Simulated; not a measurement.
# CaO (001) on Ta(100): work function and capacitance

How does CaO (001) on Ta(100) act as a gate dielectric or work-function layer?

Main program and level: unnamed code; plane-wave DFT, PBEsol, built-in PAW.

## 1. The structure

The cell holds 5 atoms: 5 Ta. Its edges and angles: a = 3.401 Å, b = 3.401 Å, c = 24.478 Å, α = 90.0°, β = 90.0°, γ = 90.0°. Vacuum lies along c.

## 2. The bare metal

The metal alone, strained to the film's lattice, gives the work function from which the change is counted. The dipole correction removes the false field that a one-sided slab makes across the periodic vacuum, so each face gets a flat vacuum level of its own.

input.yaml

```yaml
crystal:
  lattice:
    - [3.40118362, 0.0, 0.0]
    - [0.0, 3.40118362, 0.0]
    - [0.0, 0.0, 24.4776327406]
  atoms:
    - { symbol: Ta, position: [0.0, 0.0, 0.3676826144] }
    - { symbol: Ta, position: [0.5, 0.5, 0.4338413072] }
    - { symbol: Ta, position: [0.0, 0.0, 0.5] }
    - { symbol: Ta, position: [0.5, 0.5, 0.5661586928] }
    - { symbol: Ta, position: [0.0, 0.0, 0.6323173856] }
kpoints:
  mp_grid: { grid: [10, 10, 1] }
hamiltonian:
  xc: pbesol
scf:
  occupations: { method: fermi_dirac, width: 0.1 }
  convergence: { dr2_threshold: 1.0e-09 }
efield:
  axis: 3
  dipole_correction: true
  ramp_position: 0.97
  ramp_width: 0.06
relax:
  f_tol: 0.005
  max_steps: 90
  constraints: [{ sites: [0, 1] }]
output:
  write_potential: true
  write_density: true
  volumetric_format: npy
```

Launch:

```
> dft run input.yaml --threads 4 --pin off --max-ram 8192MiB --backend cpu --events-out ev --progress --plain --runs-dir out
```

Numbers of over 12 decimals in the logs are rounded to 6 here.

Output:

```text
Engine: dft, aarch64-unknown-linux-gnu
Pseudopotentials: kind: paw
Pseudopotential: Ta, paw, valence charge 13, recommended cutoff 420 eV (normal), Ta.paw
Functional definition: PBEsol
  exchange = pbesol_x
  correlation = pbesol_c
Crystal: 5 atoms, lattice volume = 283.158 Å³
Basis set: ecut = 420 eV, 5557 PW (Γ), exchange–correlation on 48×48×360 points (8 copies of the dense FFT grid, shifted against one another)
Bands: 39, of which v1, the nominal top of the filled ones, is band 33 counted from 1 (32 counted from 0)
Symmetry: 8 space group operations
k-points: 21 of 100
Non-local potential: Ta, projectors of the file, l = 0: 3, l = 1: 2, l = 2: 2, l = 3: 1
PAW form: soft (Blöchl's): semilocal exchange-correlation on the pseudo side does not see the compensation charge
PAW frozen core: Ta, regenerated for the run's functional, and the local potential with it (the file was generated under x = pbe(κ = 0.804, μ = 0.219515), c = pbe(β = 0.066725))
PAW one-centre angular grid: Ta, 590 points (default); XC on 64 Gauss nodes
Initial density: superposition of atomic densities (neutral atoms: chi_scale 0, normalization atom), corrected by the library's trained network
Initial wavefunctions: pseudopotential atomic-orbital guess
Functional: x = pbesol(κ = 0.804, μ = 0.123457), c = pbesol(β = 0.046)
SCF iter   1: F=—  HF=-49027.929105 eV  |F-HF|=—  |Δ(HF+E_count)|=         —  Δρ=6.99e-3  dr2=1.83e0  ethr=1.77e-3  p=0.000 e·Å  D=3.96e-14 V/Å  ΔV_dip=-0.00 eV  dr2_dipole=3.64e-7  V_vac-E_F(+/−)=4.12/4.12 eV  ⟨swp⟩=8.5  Hψ=3849  notcnv=0
efield: sawtooth ramp at fractional position 0.9700 (set: `efield.ramp_position`, or a place that a band, a saddle search or an elastic batch's reference lends), width 0.0600; the density the first Hamiltonian is built on has a dipole p = 0.000 e·Å; the dipole correction subtracts the counter field D = 3.96e-14 V/Å, which shifts the + side's vacuum level by -0.00 eV against the − side's; the planar-averaged density in the ramp window peaks in size at 2.6e-5 e/Å³
preconditioner: auto → LDOS  [metal: Δε(μ)=0.090 eV  Ē_g=3.222 eV  σ=0.100 eV  W_gap=0.22  n_scr=52 (ndim 8)  ℏωp=11.0 eV  f_vac=0.568  D(μ)=4.69/eV (n_scr^D=12)  β→1.0]
SCF iter   2: F=—  HF=-49027.889618 eV  |F-HF|=—  |Δ(HF+E_count)|=   3.95e-2  Δρ=5.34e-3  dr2=1.09e0  ethr=1.77e-3  p=-0.000 e·Å  D=-1.34e-5 V/Å  ΔV_dip=0.00 eV  dr2_dipole=1.86e-6  V_vac-E_F(+/−)=3.81/3.81 eV  ⟨swp⟩=3.4  Hψ=1285  notcnv=0
SCF iter   3: F=—  HF=-49027.848309 eV  |F-HF|=—  |Δ(HF+E_count)|=   4.13e-2  Δρ=6.94e-4  dr2=6.05e-3  ethr=1.68e-3  p=0.000 e·Å  D=1.33e-6 V/Å  ΔV_dip=-0.00 eV  dr2_dipole=5.70e-8  V_vac-E_F(+/−)=3.92/3.92 eV  ⟨swp⟩=1.5  Hψ=858  notcnv=0
SCF iter   4: F=—  HF=-49027.848943 eV  |F-HF|=—  |Δ(HF+E_count)|=   6.34e-4  Δρ=2.91e-4  dr2=5.88e-4  ethr=9.31e-6  p=-0.000 e·Å  D=-3.27e-6 V/Å  ΔV_dip=0.00 eV  dr2_dipole=3.14e-9  V_vac-E_F(+/−)=3.90/3.90 eV  ⟨swp⟩=2.6  Hψ=1190  notcnv=0
SCF iter   5: F=—  HF=-49027.848930 eV  |F-HF|=—  |Δ(HF+E_count)|=   1.36e-5  Δρ=7.50e-5  dr2=3.44e-5  ethr=9.04e-7  p=0.000 e·Å  D=5.61e-7 V/Å  ΔV_dip=-0.00 eV  dr2_dipole=4.11e-9  V_vac-E_F(+/−)=3.90/3.90 eV  ⟨swp⟩=2.1  Hψ=1117  notcnv=0
SCF iter   6: F=—  HF=-49027.848999 eV  |F-HF|=—  |Δ(HF+E_count)|=   6.93e-5  Δρ=2.43e-5  dr2=1.46e-5  ethr=5.29e-8  p=0.000 e·Å  D=3.50e-7 V/Å  ΔV_dip=-0.00 eV  dr2_dipole=4.28e-11  V_vac-E_F(+/−)=3.91/3.91 eV  ⟨swp⟩=2.8  Hψ=1330  notcnv=0
SCF iter   7: F=—  HF=-49027.848996 eV  |F-HF|=—  |Δ(HF+E_count)|=   2.62e-6  Δρ=5.87e-6  dr2=4.45e-7  ethr=2.25e-8  p=0.000 e·Å  D=3.56e-7 V/Å  ΔV_dip=-0.00 eV  dr2_dipole=8.22e-12  V_vac-E_F(+/−)=3.91/3.91 eV  ⟨swp⟩=1.9  Hψ=943  notcnv=0
SCF iter   8: F=—  HF=-49027.849247 eV  |F-HF|=—  |Δ(HF+E_count)|=   2.51e-4  Δρ=2.07e-6  dr2=6.53e-8  ethr=6.84e-10  p=0.000 e·Å  D=1.03e-7 V/Å  ΔV_dip=-0.00 eV  dr2_dipole=5.78e-15  V_vac-E_F(+/−)=3.91/3.91 eV  ⟨swp⟩=2.6  Hψ=1295  notcnv=0
SCF iter   9: F=—  HF=-49027.849247 eV  |F-HF|=—  |Δ(HF+E_count)|=   2.20e-8  Δρ=7.91e-7  dr2=2.90e-9  ethr=1.00e-10  p=0.000 e·Å  D=5.43e-8 V/Å  ΔV_dip=-0.00 eV  dr2_dipole=1.16e-14  V_vac-E_F(+/−)=3.91/3.91 eV  ⟨swp⟩=2.3  Hψ=1219  notcnv=0
SCF iter  10: F=-49027.849247 eV  HF=-49027.849247 eV  |F-HF|=1.31e-10  |Δ(HF+E_count)|=   2.51e-9  Δρ=1.89e-7  dr2=2.43e-10  ethr=1.54e-12  p=0.000 e·Å  D=4.60e-9 V/Å  ΔV_dip=-0.00 eV  dr2_dipole=9.39e-13  V_vac-E_F(+/−)=3.91/3.91 eV  ⟨swp⟩=9.9  Hψ=5412  notcnv=0
SCF 1 converged in 10 iterations: F = -49027.849247 eV  dr2 = 2.43e-10
  greatest PAW one-centre occupation: 1.000 electrons in one spin orbital (limit 2), on the Ta atom at site 3 (counted from 0), in its partial waves of l = 0
relax step   1: F+E_penalty+E_count = -49027.84924747 eV  Δ(F+E_penalty+E_count) = +0.000e0 eV  max|allowed force component| = 2.166e0 eV/Å  Δτ_max = 0.0000 Å  (10 SCF iters, accepted)
Initial density: handed on by an earlier stage of this run
Initial wavefunctions: those handed on with the density
SCF iter   1: F=—  HF=-49028.328630 eV  |F-HF|=—  |Δ(HF+E_count)|=         —  Δρ=1.15e-2  dr2=2.63e0  ethr=3.10e-3  p=0.000 e·Å  D=1.75e-7 V/Å  ΔV_dip=-0.00 eV  dr2_dipole=5.08e-1  V_vac-E_F(+/−)=4.02/4.02 eV  ⟨swp⟩=6.3  Hψ=2240  notcnv=0
efield: sawtooth ramp at fractional position 0.9700 (set: `efield.ramp_position`, or a place that a band, a saddle search or an elastic batch's reference lends), width 0.0600; the density the first Hamiltonian is built on has a dipole p = 0.000 e·Å; the dipole correction subtracts the counter field D = 1.75e-7 V/Å, which shifts the + side's vacuum level by -0.00 eV against the − side's; the planar-averaged density in the ramp window peaks in size at 2.9e-6 e/Å³
preconditioner: auto → LDOS  [metal: Δε(μ)=0.044 eV  Ē_g=3.296 eV  σ=0.100 eV  W_gap=0.11  n_scr=52 (ndim 8)  ℏωp=11.0 eV  f_vac=0.575  D(μ)=4.42/eV (n_scr^D=12)  β→1.0]
SCF iter   2: F=—  HF=-49028.182817 eV  |F-HF|=—  |Δ(HF+E_count)|=   1.46e-1  Δρ=5.03e-3  dr2=2.08e-1  ethr=3.10e-3  p=0.015 e·Å  D=9.67e-3 V/Å  ΔV_dip=-0.24 eV  dr2_dipole=5.73e-3  V_vac-E_F(+/−)=3.70/3.94 eV  ⟨swp⟩=3.0  Hψ=1270  notcnv=0
SCF iter   3: F=—  HF=-49028.159270 eV  |F-HF|=—  |Δ(HF+E_count)|=   2.35e-2  Δρ=1.47e-3  dr2=2.68e-2  ethr=3.21e-4  p=0.009 e·Å  D=5.66e-3 V/Å  ΔV_dip=-0.14 eV  dr2_dipole=8.54e-4  V_vac-E_F(+/−)=3.80/3.93 eV  ⟨swp⟩=2.8  Hψ=1330  notcnv=0
SCF iter   4: F=—  HF=-49028.155824 eV  |F-HF|=—  |Δ(HF+E_count)|=   3.45e-3  Δρ=2.17e-4  dr2=6.74e-4  ethr=4.12e-5  p=0.011 e·Å  D=7.10e-3 V/Å  ΔV_dip=-0.17 eV  dr2_dipole=9.73e-5  V_vac-E_F(+/−)=3.75/3.93 eV  ⟨swp⟩=2.4  Hψ=1219  notcnv=0
[...]
SCF iter   6: F=—  HF=-49028.221108 eV  |F-HF|=—  |Δ(HF+E_count)|=   1.16e-4  Δρ=7.50e-5  dr2=1.75e-4  ethr=3.64e-6  p=0.012 e·Å  D=7.90e-3 V/Å  ΔV_dip=-0.19 eV  dr2_dipole=4.58e-5  V_vac-E_F(+/−)=3.73/3.92 eV  ⟨swp⟩=2.0  Hψ=1026  notcnv=0
SCF iter   7: F=—  HF=-49028.221085 eV  |F-HF|=—  |Δ(HF+E_count)|=   2.34e-5  Δρ=1.84e-5  dr2=4.24e-6  ethr=2.69e-7  p=0.011 e·Å  D=7.22e-3 V/Å  ΔV_dip=-0.18 eV  dr2_dipole=8.08e-8  V_vac-E_F(+/−)=3.75/3.92 eV  ⟨swp⟩=2.1  Hψ=1168  notcnv=0
SCF iter   8: F=—  HF=-49028.221399 eV  |F-HF|=—  |Δ(HF+E_count)|=   3.14e-4  Δρ=6.55e-6  dr2=5.87e-7  ethr=6.52e-9  p=0.011 e·Å  D=7.03e-3 V/Å  ΔV_dip=-0.17 eV  dr2_dipole=2.39e-8  V_vac-E_F(+/−)=3.75/3.92 eV  ⟨swp⟩=2.4  Hψ=1369  notcnv=0
SCF iter   9: F=—  HF=-49028.221399 eV  |F-HF|=—  |Δ(HF+E_count)|=   1.06e-7  Δρ=2.15e-6  dr2=8.79e-8  ethr=9.03e-10  p=0.011 e·Å  D=7.01e-3 V/Å  ΔV_dip=-0.17 eV  dr2_dipole=1.17e-8  V_vac-E_F(+/−)=3.75/3.92 eV  ⟨swp⟩=2.0  Hψ=1038  notcnv=0
SCF iter  10: F=—  HF=-49028.221399 eV  |F-HF|=—  |Δ(HF+E_count)|=   1.94e-8  Δρ=4.62e-7  dr2=1.22e-9  ethr=1.35e-10  p=0.011 e·Å  D=7.00e-3 V/Å  ΔV_dip=-0.17 eV  dr2_dipole=6.06e-11  V_vac-E_F(+/−)=3.75/3.92 eV  ⟨swp⟩=2.1  Hψ=1119  notcnv=0
SCF iter  11: F=-49028.221399 eV  HF=-49028.221399 eV  |F-HF|=5.02e-10  |Δ(HF+E_count)|=   2.10e-9  Δρ=1.78e-7  dr2=6.48e-10  ethr=1.54e-12  p=0.011 e·Å  D=7.00e-3 V/Å  ΔV_dip=-0.17 eV  dr2_dipole=9.88e-11  V_vac-E_F(+/−)=3.75/3.92 eV  ⟨swp⟩=9.8  Hψ=5445  notcnv=0
SCF 3 converged in 11 iterations: F = -49028.221399 eV  dr2 = 6.48e-10
relax step   3: F+E_penalty+E_count = -49028.22139884 eV  Δ(F+E_penalty+E_count) = -6.533e-2 eV  max|allowed force component| = 2.888e-1 eV/Å  Δτ_max = 0.1943 Å  (11 SCF iters, accepted)
[...]
relax step   4: F+E_penalty+E_count = -49028.22771394 eV  Δ(F+E_penalty+E_count) = -6.315e-3 eV  max|allowed force component| = 2.893e-2 eV/Å  Δτ_max = 0.0417 Å  (9 SCF iters, accepted)
[...]
relax step   5: F+E_penalty+E_count = -49028.22779201 eV  Δ(F+E_penalty+E_count) = -7.807e-5 eV  max|allowed force component| = 8.234e-3 eV/Å  Δτ_max = 0.0055 Å  (7 SCF iters, accepted)
SCF iter   1: F=—  HF=-49028.227485 eV  |F-HF|=—  |Δ(HF+E_count)|=         —  Δρ=7.95e-5  dr2=2.68e-4  ethr=7.40e-7  p=0.011 e·Å  D=7.10e-3 V/Å  ΔV_dip=-0.17 eV  dr2_dipole=6.13e-5  V_vac-E_F(+/−)=3.75/3.92 eV  ⟨swp⟩=2.0  Hψ=1304  notcnv=0
efield: sawtooth ramp at fractional position 0.9700 (set: `efield.ramp_position`, or a place that a band, a saddle search or an elastic batch's reference lends), width 0.0600; the density the first Hamiltonian is built on has a dipole p = 0.011 e·Å; the dipole correction subtracts the counter field D = 7.10e-3 V/Å, which shifts the + side's vacuum level by -0.17 eV against the − side's; the planar-averaged density in the ramp window peaks in size at 2.4e-6 e/Å³
preconditioner: auto → LDOS  [metal: Δε(μ)=0.026 eV  Ē_g=3.324 eV  σ=0.100 eV  W_gap=0.06  n_scr=52 (ndim 8)  ℏωp=11.0 eV  f_vac=0.583  D(μ)=4.88/eV (n_scr^D=12)  β→1.0]
SCF iter   2: F=—  HF=-49028.227487 eV  |F-HF|=—  |Δ(HF+E_count)|=   2.44e-6  Δρ=3.72e-5  dr2=4.05e-5  ethr=4.12e-7  p=0.011 e·Å  D=7.15e-3 V/Å  ΔV_dip=-0.17 eV  dr2_dipole=5.06e-7  V_vac-E_F(+/−)=3.74/3.92 eV  ⟨swp⟩=1.1  Hψ=990  notcnv=0
SCF iter   3: F=—  HF=-49028.227540 eV  |F-HF|=—  |Δ(HF+E_count)|=   5.31e-5  Δρ=1.32e-5  dr2=4.89e-6  ethr=6.22e-8  p=0.011 e·Å  D=7.10e-3 V/Å  ΔV_dip=-0.17 eV  dr2_dipole=4.81e-7  V_vac-E_F(+/−)=3.75/3.92 eV  ⟨swp⟩=2.0  Hψ=986  notcnv=0
SCF iter   4: F=—  HF=-49028.227798 eV  |F-HF|=—  |Δ(HF+E_count)|=   2.57e-4  Δρ=1.92e-6  dr2=5.09e-8  ethr=7.53e-9  p=0.011 e·Å  D=7.10e-3 V/Å  ΔV_dip=-0.17 eV  dr2_dipole=5.66e-11  V_vac-E_F(+/−)=3.75/3.92 eV  ⟨swp⟩=2.0  Hψ=1074  notcnv=0
SCF iter   5: F=—  HF=-49028.227798 eV  |F-HF|=—  |Δ(HF+E_count)|=   1.45e-9  Δρ=8.37e-7  dr2=1.09e-8  ethr=7.83e-11  p=0.011 e·Å  D=7.09e-3 V/Å  ΔV_dip=-0.17 eV  dr2_dipole=1.12e-9  V_vac-E_F(+/−)=3.75/3.92 eV  ⟨swp⟩=3.0  Hψ=1358  notcnv=0
SCF iter   6: F=-49028.227798 eV  HF=-49028.227798 eV  |F-HF|=5.46e-10  |Δ(HF+E_count)|=   4.36e-9  Δρ=2.39e-7  dr2=9.30e-10  ethr=1.54e-12  p=0.011 e·Å  D=7.09e-3 V/Å  ΔV_dip=-0.17 eV  dr2_dipole=1.12e-10  V_vac-E_F(+/−)=3.75/3.92 eV  ⟨swp⟩=8.2  Hψ=5592  notcnv=0
SCF 6 converged in 6 iterations: F = -49028.227798 eV  dr2 = 9.30e-10
relax step   6: F+E_penalty+E_count = -49028.22779766 eV  Δ(F+E_penalty+E_count) = -5.649e-6 eV  max|allowed force component| = 7.333e-4 eV/Å  Δτ_max = 0.0010 Å  (6 SCF iters, accepted)
NSCF: frozen V_eff on 21 k-points
the band table was solved once a step of the walk had ended and its energy, with any forces and stress, was formed, with the checks that follow a solve (3674 applications of the Hamiltonian). They found nothing against the state; the energy, forces and stress were not computed again (output.eigenvalues in the input reference)
WARN: The output density's exchange-correlation potential varies sharply where the density is thin. Do not read a vacuum level from v_tot or v_xc, or from such a field of the output density. On a cell that repeats whose density bears no net charge and no dipole along the vacuum's axis use v_es (v_loc + v_h of the components); under efield.dipole_correction with no amplitude use v_es + v_field, which holds any externa [...]
SCF converged after 6 iterations
Free energy (F): -49028.227798 eV
Harris-Foulkes:  -49028.227798 eV  (|F-HF|=5.46e-10)
Internal energy: -49028.066653 eV  (E = F + TS)
E sigma→0 (E₀):  -49028.147225 eV
Entropy (-TS):   -0.161145 eV (-32.229 meV/atom)
Fermi energy:    3.479039 eV
Dipole field:    D = 0.007073 V/Å  (p = 0.011069 e·Å, saw-weighted, corrected)
Work function:   Φ+ = 3.7459 eV   Φ− = 3.9190 eV
Levels:          The Fermi level and band energies are counted from a zero that moves with the ramp; work functions are not
--- Per-component energies (eV) ---
  E_band       = -1521.182126
  E_kinetic    = 1818.060419
  E_local      = -66267.166081  (includes V_loc(G=0)·N_el)
  E_nonlocal   = 87.298110
  E_hartree    = 32211.520470
  E_xc         = -1077.253128
  E_vxc        = -1009.016329  (∫ρ·V_xc dr)
  E_paw        = -41361.178226  (= ΣΔE_a)
  E_vpaw       = -573.440971  (= ΣTr[D̂ρ^β])
  E_aug_tail   = 0.000688  (compensation charges beyond the density's cutoff)
  E_efield     = 0.000039  (sawtooth field / dipole correction)
  E_vefield    = 0.043982  (∫n·V_field dr)
  E_ewald      = 25559.582823
  E_core_change = 1.068232  (= ΣΔE_core)
  E_smearing   = -0.161145  (= −TS)
  E_closure    = 0.000000  (closes the sum)
  Σ components = -49028.227798   (vs F -49028.227798, Δ=0.00e0)
--- Forces (eV/Å), atoms counted from 1 ---
  atom   1  Ta     0.00000000     0.00000000     2.05797138
  atom   2  Ta    -0.00000000     0.00000000    -2.05868196
  atom   3  Ta    -0.00000000     0.00000000     0.00073335
  atom   4  Ta    -0.00000000     0.00000000     0.00069780
  atom   5  Ta     0.00000000     0.00000000    -0.00073007
  max |Σ_I F_I| component: 9.50e-6 eV/Å
--- Band table (eV; the first three rows and the last of 21) ---
  k-point 0: bands = [... 29 lower, 3.4540, 3.6697, 3.9909, 3.9909, 4.0828, 4.0828, 4.3473, 4.5806, ... 2 higher]
  k-point 1: bands = [... 29 lower, 3.2624, 3.4372, 3.5587, 3.9546, 4.0389, 4.1648, 4.4289, 4.7228, ... 2 higher]
  k-point 2: bands = [... 29 lower, 2.8901, 2.9605, 3.3578, 3.5042, 4.1153, 4.1761, 4.4995, 5.0639, ... 2 higher]
  k-point 20: bands = [... 29 lower, 2.6870, 2.6870, 3.1777, 3.1777, 5.2511, 5.2511, 5.6080, 5.6427, ... 2 higher]
--- Relaxed structure (6 steps of the walk, 6 accepted, 0 SCFs on fresh bases) ---
  F+E_penalty+E_count = -49028.22779766 eV   max|allowed force component| = 7.333e-4 eV/Å
  atoms:
    - { symbol: Ta, position: [0.0, 0.0, 0.367683] }
    - { symbol: Ta, position: [0.5, 0.5, 0.4338413072] }
    - { symbol: Ta, position: [0, 0.0, 0.497120] }
    - { symbol: Ta, position: [0.5, 0.5, 0.563965] }
    - { symbol: Ta, position: [0, 0.0, 0.617885] }
```

It took 31 s on 4 threads of Arm Neoverse V1, shared host; peak memory 0.61 GiB; 1.8 min of CPU time.

Relaxation path:

```tsv
step	energy less that of the first step (eV)	largest force component (eV/Å)
1	0.0000	2.1657
2	-0.3068	0.7274
3	-0.3722	0.2888
4	-0.3785	0.0289
5	-0.3785	0.0082
6	-0.3786	0.0007
```

Forces are held to the 8 operations that the run works with; a distortion that breaks them can't arise in this run.

The atoms that moved most (Å):

```tsv
atom	dx	dy	dz	length
Ta5	0.000	0.000	-0.353	0.353
Ta3	0.000	0.000	-0.070	0.070
Ta4	0.000	0.000	-0.054	0.054
```

Final coordinates:

```xyz
5
Lattice="3.4012 0.0000 0.0000 0.0000 3.4012 0.0000 0.0000 0.0000 24.4776" Properties=species:S:1:pos:R:3
Ta    0.0000    0.0000    9.0000
Ta    1.7006    1.7006   10.6194
Ta    0.0000    0.0000   12.1683
Ta    1.7006    1.7006   13.8045
Ta    0.0000    0.0000   15.1244
```

Numbers from this step:

| Property | Result |
| --- | --- |
| energy at zero smearing | -49028.1472 eV |
| work function, upper face | 3.746 eV |
| work function, lower face | 3.919 eV |
| dipole along the normal | 0.01107 e·Å |
| step between the vacuum levels | -0.1731 eV |

Running mean over 1.619 and then 2.405 Å of the planar mean; the ramp of the sawtooth is left out. Electron's electrostatic potential energy less the Fermi level against z:

```tsv
z (Å)	electron's electrostatic potential energy less the Fermi level (eV)
3	3.92
4	3.92
5	3.89
6	3.66
7	2.01
8	-2.67
9	-7.53
10	-9.65
11	-9.94
12	-9.89
13	-10.0
14	-10.8
15	-9.14
16	-3.61
17	1.56
18	3.46
19	3.71
20	3.74
21	3.75
```

The relaxation took 6 steps and lowered the energy by 0.38 eV; the largest force on the free atoms ends at 7.3e-4 eV/Å.

The work function of the upper face is 3.75 eV.

(Part 1 of 6 ends here.)

[Logs are printed without paths, hosts, clocks, repeated set-up lines and the standing remarks that a program may print on its own settings, such as how far it seeks lower states.]

[Hosts, paths, dates, database ids (printed as entryN), source tags and the programs' standing remarks are cut or masked in the printed files.]

[Maps of the electrostatic potential energy from the program leave out the sawtooth potential of an applied field or a dipole correction, so their vacuum need not be flat; planar profiles and work functions include it.]
